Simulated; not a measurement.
# Bands by layer and vacuum level of the (110) face of zinc-blende AlP (14-atom slab), part 3 of 3

Aim: the bands that angle-resolved photoemission would see on the (110) face of zinc-blende AlP (14-atom slab), and the vacuum level.

DFT, PBEsol, plane-wave PAW, scalar-relativistic; PAW set soft_1.

So far, gap on the k-mesh (eV): step 2 (relaxing the atoms) 0.943.

**3. Layer-resolved bands, DOS and potential (continued)**

Maxima picked by a test of local sharpness, so broad peaks and shoulders can be missing; peaks within 0.45 eV of a curve's cut are left out. Valence peaks, by row:

| photon energy (eV) | binding energy (eV) | height (% of the maximum within 13 eV) | main shell | its share (%) |
| --- | --- | --- | --- | --- |
| 21.2 | 9.428 | 16.1 | P 3s | 53.22 |
| 21.2 | 4.878 | 60.32 | P 3p | 79.19 |
| 21.2 | 2.928 | 52.96 | P 3p | 87.8 |
| 21.2 | 1.878 | 82.24 | P 3p | 91.22 |
| 21.2 | 1.278 | 100 | P 3p | 93.46 |
| 21.2 | 0.2779 | 94.79 | P 3p | 97.19 |
| 60 | 9.328 | 55.58 | P 3s | 76.77 |
| 60 | 4.828 | 57.24 | P 3p | 63.22 |
| 60 | 2.928 | 52.78 | P 3p | 70.82 |
| 60 | 1.878 | 78.31 | P 3p | 77.65 |
| 60 | 1.278 | 99.69 | P 3p | 83.28 |
| 60 | 0.9279 | 90.53 | P 3p | 85.96 |
| 60 | 0.2779 | 100 | P 3p | 90.29 |
| 250 | 9.378 | 64.83 | P 3s | 82.15 |
| 250 | 4.878 | 66.78 | P 3p | 64.53 |
| 250 | 2.928 | 57.02 | P 3p | 74.2 |
| 250 | 1.878 | 83.74 | P 3p | 81.58 |
| 250 | 1.278 | 100 | P 3p | 86.16 |
| 250 | 0.2779 | 94.47 | P 3p | 91.23 |
| 1487 | 9.378 | 100 | P 3s | 91.2 |
| 1487 | 4.878 | 54.56 | Al 3s | 46.44 |
| 1487 | 3.628 | 24.46 | P 3p | 38.37 |
| 1487 | 2.928 | 35.43 | P 3p | 54.47 |
| 1487 | 1.878 | 44.07 | P 3p | 70.56 |
| 1487 | 1.278 | 48.17 | P 3p | 78.63 |
| 1487 | 0.2779 | 45.07 | P 3p | 80.58 |
| 5415 | 9.378 | 100 | P 3s | 93.72 |
| 5415 | 4.878 | 38.11 | Al 3s | 61.27 |
| 5415 | 3.678 | 17.08 | P 3s | 43.86 |
| 5415 | 2.928 | 20.21 | P 3s | 39.53 |
| 5415 | 1.878 | 19.92 | P 3p | 47.92 |
| 5415 | 1.278 | 19.35 | P 3p | 59.75 |
| 5415 | 0.3279 | 19.08 | P 3p | 56.03 |

From the valence-band maximum. Table of planar mean, electrostatic potential by z:

| z (Å) | planar mean, electrostatic potential (eV) |
| --- | --- |
| 0.0 | 5.72 |
| 0.5 | 5.72 |
| 1.0 | 5.72 |
| 1.5 | 5.72 |
| 2.0 | 5.72 |
| 2.5 | 5.72 |
| 3.0 | 5.71 |
| 3.5 | 5.71 |
| 4.0 | 5.71 |
| 4.5 | 5.69 |
| 5.0 | 5.62 |
| 5.5 | 5.33 |
| 6.0 | 4.13 |
| 6.5 | 0.0593 |
| 7.0 | -3.65 |
| 7.5 | -1.98 |
| 8.0 | -0.827 |
| 8.5 | -3.20 |
| 9.0 | -4.59 |
| 9.5 | -3.34 |
| 10.0 | 0.487 |
| 10.5 | -2.46 |
| 11.0 | -4.17 |
| 11.5 | -2.72 |
| 12.0 | 0.332 |
| 12.5 | -3.03 |
| 13.0 | -4.19 |
| 13.5 | -2.15 |
| 14.0 | 0.192 |
| 14.5 | -3.43 |
| 15.0 | -4.11 |
| 15.5 | -1.46 |
| 16.0 | 0.0942 |
| 16.5 | -3.99 |
| 17.0 | -4.52 |
| 17.5 | -2.58 |
| 18.0 | -0.613 |
| 18.5 | -2.75 |
| 19.0 | -3.21 |
| 19.5 | 1.18 |
| 20.0 | 4.56 |
| 20.5 | 5.43 |
| 21.0 | 5.65 |
| 21.5 | 5.70 |
| 22.0 | 5.71 |
| 22.5 | 5.71 |
| 23.0 | 5.71 |
| 23.5 | 5.72 |
| 24.0 | 5.72 |
| 24.5 | 5.72 |
| 25.0 | 5.72 |
| 25.5 | 5.72 |

The intensity has structure finer than the step of the table below, so its rows give means over 1 eV, whole bins alone (the curve runs from -13.2 to 1.45 eV). Peaks (eV: height): P K-beta -4.8: 48.9, -1.2: 99.9; P K-beta, E along x -4.8: 54.9, -1.4: 97.9; P K-beta, E along y -4.9: 50.7, -1.1: 99.7; P K-beta, E along z -1.2: 105; P L2,3 -9.4: 99.7.

Shapes are the site's partial DOS without matrix elements, which overweights lines from ligand s bands. The intensity by emission energy less the core level's binding energy, zero at the valence-band maximum; means over each step; 7 of 10 lines; values in % of the unpolarised maximum:

| emission energy less the core level's binding energy (eV) | P K-beta | P K-beta, E along x | P K-beta, E along y | P K-beta, E along z | P L2,3 | Al K-beta | Al K-beta, E along x |
| --- | --- | --- | --- | --- | --- | --- | --- |
| -12 | 0.721 | 0.726 | 0.708 | 0.730 | 4.84 | 5.59 | 5.92 |
| -11 | 1.44 | 1.43 | 1.39 | 1.50 | 23.9 | 19.3 | 20.4 |
| -10 | 2.46 | 2.40 | 2.39 | 2.58 | 68.8 | 49.1 | 52.2 |
| -9 | 2.37 | 2.27 | 2.27 | 2.57 | 71.0 | 48.5 | 54.7 |
| -8 | 2.13 | 2.22 | 2.13 | 2.05 | 9.64 | 12.5 | 14.9 |
| -7 | 3.49 | 3.78 | 3.63 | 3.08 | 2.73 | 5.72 | 6.37 |
| -6 | 10.5 | 11.8 | 11.4 | 8.36 | 1.81 | 8.70 | 9.89 |
| -5 | 40.3 | 44.6 | 42.6 | 33.6 | 6.96 | 27.1 | 27.4 |
| -4 | 38.6 | 43.1 | 36.9 | 35.8 | 8.12 | 29.3 | 28.5 |
| -3 | 54.4 | 57.5 | 53.4 | 52.5 | 7.23 | 62.1 | 62.3 |
| -2 | 81.5 | 85.1 | 76.7 | 82.7 | 5.37 | 92.9 | 91.3 |
| -1 | 94.7 | 87.8 | 95.9 | 100 | 4.43 | 80.6 | 84.7 |
| 0 | 46.9 | 32.8 | 51.4 | 56.4 | 2.92 | 22.8 | 29.9 |

Sums over each group's atoms; left-over states aren't shared out by site. Site centres, by row:

| group | element | shell | occupied states | centre of occupied part (eV) | centre up to the window's top (eV) |
| --- | --- | --- | --- | --- | --- |
| layer 1 | P | 3s | 1.479 | -7.92 | -6.428 |
| layer 1 | P | 3p | 3.905 | -1.797 | -0.8239 |
| layer 1 | Al | 3s | 0.9056 | -5.421 | -1.713 |
| layer 1 | Al | 3p | 1.557 | -4.335 | -0.3012 |
| layer 2 | Al | 3s | 0.8309 | -5.923 | -1.954 |
| layer 2 | Al | 3p | 1.788 | -4.583 | -1.038 |
| layer 2 | P | 3s | 1.342 | -9.026 | -6.563 |
| layer 2 | P | 3p | 4.012 | -2.596 | -1.84 |
| layer 3 | Al | 3s | 0.8377 | -5.961 | -2.02 |
| layer 3 | Al | 3p | 1.768 | -4.643 | -1.037 |
| layer 3 | P | 3s | 1.344 | -8.938 | -6.403 |
| layer 3 | P | 3p | 4.012 | -2.492 | -1.698 |
| middle | Al | 3s | 0.8382 | -5.955 | -2.132 |
| middle | Al | 3p | 1.755 | -4.609 | -0.9793 |
| middle | P | 3s | 1.332 | -9.027 | -6.514 |
| middle | P | 3p | 4.008 | -2.523 | -1.783 |
| other layers | Al | 3s | 2.574 | -5.759 | -1.891 |
| other layers | Al | 3p | 5.113 | -4.528 | -0.7773 |
| other layers | P | 3s | 4.165 | -8.605 | -6.464 |
| other layers | P | 3p | 11.93 | -2.299 | -1.445 |

Recipe: projected DOS times atomic cross section and asymmetry factor (unpolarised light, 60° from the beam), occupied states only, Fermi edge at 300 K, a Lorentzian width of 0.05 eV growing by 0.05 eV per eV of binding energy, and a resolution of 0.1 eV. Each atom is damped by exp[−depth/(λ cos θ)], θ = 45° from the normal, λ from the universal curve. Curves are cut 10 eV under the photon energy, above any shell that the free atom's threshold puts out of reach, or at the lower edge of the window: 11.2 eV at 21.2 eV, 13.2 eV at 60 eV, 13.2 eV at 250 eV, 13.2 eV at 1486.7 eV and 13.2 eV at 5414.7 eV. Matrix elements of the solid and inelastic losses aren't modelled, nor non-dipole terms, which matter above 3 keV.

Share of each shell in the spectrum's area (%), by photon energy:

| shell | 21.2 eV | 60 eV | 250 eV | 1486.7 eV | 5414.7 eV |
| --- | --- | --- | --- | --- | --- |
| P 3s | 5.4 | 22.6 | 26.0 | 51.8 | 69.1 |
| P 3p | 82.3 | 58.2 | 57.8 | 30.2 | 12.0 |
| Al 3s | 6.8 | 7.8 | 8.2 | 14.9 | 17.8 |
| Al 3p | 5.4 | 11.4 | 8.0 | 3.2 | 1.1 |

Cross sections used, in Mb an electron:

| shell | 21.2 eV | 60 eV | 250 eV | 1486.7 eV | 5414.7 eV |
| --- | --- | --- | --- | --- | --- |
| P 3s | 0.075 | 0.18 | 0.023 | 7.5e-4 | 3.1e-5 |
| P 3p | 0.40 | 0.17 | 0.019 | 1.6e-4 | 2.0e-6 |
| Al 3s | 0.15 | 0.11 | 0.012 | 3.5e-4 | 1.3e-5 |
| Al 3p | 0.070 | 0.084 | 0.0061 | 4.0e-5 | 4.4e-7 |

Regions along c: top from 15.8 to 22.9 Å, middle from 10.1 to 15.8 Å.

States with weight above 0.08 nearest the zero at X of the zone, within the window kept, -5.7 to 5.2 eV (levels that the program groups as degenerate share a row):

| E (eV) | weight, total | weight, top | weight, middle |
| --- | --- | --- | --- |
| -2.04 | 1.00 | 0.20 | 0.60 |
| -1.79 | 1.00 | 0.29 | 0.42 |
| -1.71 | 1.00 | 0.32 | 0.36 |
| -1.39 | 1.00 | 0.45 | 0.10 |
| -1.25 | 1.00 | 0.41 | 0.17 |
| -1.11 | 1.00 | 0.29 | 0.41 |
| -0.61 | 1.00 | 0.47 | 0.07 |
| -0.38 | 1.00 | 0.41 | 0.18 |
| 0.94 | 1.00 | 0.37 | 0.25 |
| 1.41 | 1.00 | 0.42 | 0.15 |

States with weight above 0.08 nearest the zero at Γ of the zone, within the window kept, -5.7 to 5.2 eV (levels that the program groups as degenerate share a row):

| E (eV) | weight, total | weight, top | weight, middle |
| --- | --- | --- | --- |
| -1.27 | 1.00 | 0.33 | 0.35 |
| -1.07 | 1.00 | 0.31 | 0.39 |
| -0.91 | 1.00 | 0.34 | 0.32 |
| -0.77 | 1.00 | 0.26 | 0.47 |
| -0.37 | 1.00 | 0.34 | 0.33 |
| -0.21 | 1.00 | 0.34 | 0.31 |
| -0.13 | 1.00 | 0.25 | 0.51 |
| -0.11 | 1.00 | 0.38 | 0.25 |
| 0.00 | 1.00 | 0.17 | 0.66 |
| 1.63 | 1.00 | 0.26 | 0.48 |

States with weight above 0.08 nearest the zero at Y of the zone, within the window kept, -5.7 to 5.2 eV (levels that the program groups as degenerate share a row):

| E (eV) | weight, total | weight, top | weight, middle |
| --- | --- | --- | --- |
| -1.12 | 1.00 | 0.21 | 0.58 |
| -1.10 | 1.00 | 0.36 | 0.27 |
| -0.98 | 1.00 | 0.34 | 0.32 |
| -0.97 | 1.00 | 0.31 | 0.38 |
| -0.94 | 1.00 | 0.27 | 0.46 |
| -0.87 | 1.00 | 0.27 | 0.45 |
| -0.75 | 1.00 | 0.38 | 0.24 |
| -0.70 | 1.00 | 0.30 | 0.41 |
| -0.46 | 1.00 | 0.40 | 0.20 |
| -0.31 | 1.00 | 0.39 | 0.23 |

States with weight above 0.08 nearest the zero at S of the zone, within the window kept, -5.7 to 5.2 eV (levels that the program groups as degenerate share a row):

| E (eV) | weight, total | weight, top | weight, middle |
| --- | --- | --- | --- |
| -2.15 | 1.00 | 0.28 | 0.44 |
| -1.87 | 1.00 | 0.36 | 0.27 |
| -1.56 | 1.00 | 0.30 | 0.40 |
| -1.31 | 1.00 | 0.27 | 0.47 |
| -1.08 | 1.00 | 0.14 | 0.71 |
| -1.00 | 1.00 | 0.31 | 0.37 |
| -0.89 | 1.00 | 0.40 | 0.21 |
| -0.41 | 1.00 | 0.37 | 0.26 |
| -0.24 | 1.00 | 0.39 | 0.23 |
| 2.14 | 1.00 | 0.39 | 0.22 |

The largest force component on a free atom is 0.006 eV/Å, so the atoms are at rest for these settings too.

**4. Summary of results**

```
ionisation potential          : 5.72 eV
electron affinity (Kohn–Sham) : 4.77 eV
```

What this shows: The valence top of the (110) face of zinc-blende AlP (14-atom slab) lies 5.72 eV below the vacuum and the lowest empty level 4.77 eV. The gap on the path is indirect, from Γ to X. No level with weight over 0.3 between −3.0 and 3.0 eV at the labelled points has over 36 % of its weight in the top region and under 6 % in the middle, the test used here for a surface state; levels near these limits can still be surface states of a thicker slab. At 21.2 eV the valence spectrum has its highest listed peaks within 10.8 eV at 0.3 eV (P 3p), 1.3 eV (P 3p), 1.9 eV (P 3p), 2.9 eV (P 3p) and 4.9 eV (P 3p). At 1486.7 eV the valence spectrum has its highest listed peaks within 12.8 eV at 0.3 eV (P 3p), 1.3 eV (P 3p), 1.9 eV (P 3p), 4.9 eV (mixed, Al 3s leading) and 9.4 eV (P 3s). The shell named is the one with most of the intensity, cross sections included, not always the one with most states there. In the main run, from 1486.7 eV towards hard X-rays the P 3s share grows by 17 points, as its cross section falls more slowly with photon energy than those of the shells it gains on. The slab's own atoms span 12.0 Å, so bulk bands appear as a few quantum-well levels, and states of the two faces can mix. The affinity uses the Kohn–Sham gap, which is too small, so the true affinity is lower and the true ionisation potential usually higher.

What the underlying runs cost (PBEsol, AlP, 14 atoms, cutoff 420 eV), all on 4 threads of Intel Xeon Platinum 8488C (Sapphire Rapids), shared host:

| run | k-mesh | wall time |
| --- | --- | --- |
| relaxation of atoms | 6×4×1 | 21 s |
| SCF, states at listed k-points and DOS | 8×6×1 | 32 s |

[Logs are printed without paths, hosts, clocks, repeated set-up lines and the standing remarks that a program may print on its own settings, such as how far it seeks lower states.]

[Hosts, paths, dates, database ids (printed as entryN), source tags and the programs' standing remarks are cut or masked in the printed files.]

[Maps of the electrostatic potential energy from the program leave out the sawtooth potential of an applied field or a dipole correction, so their vacuum need not be flat; work functions include it.]
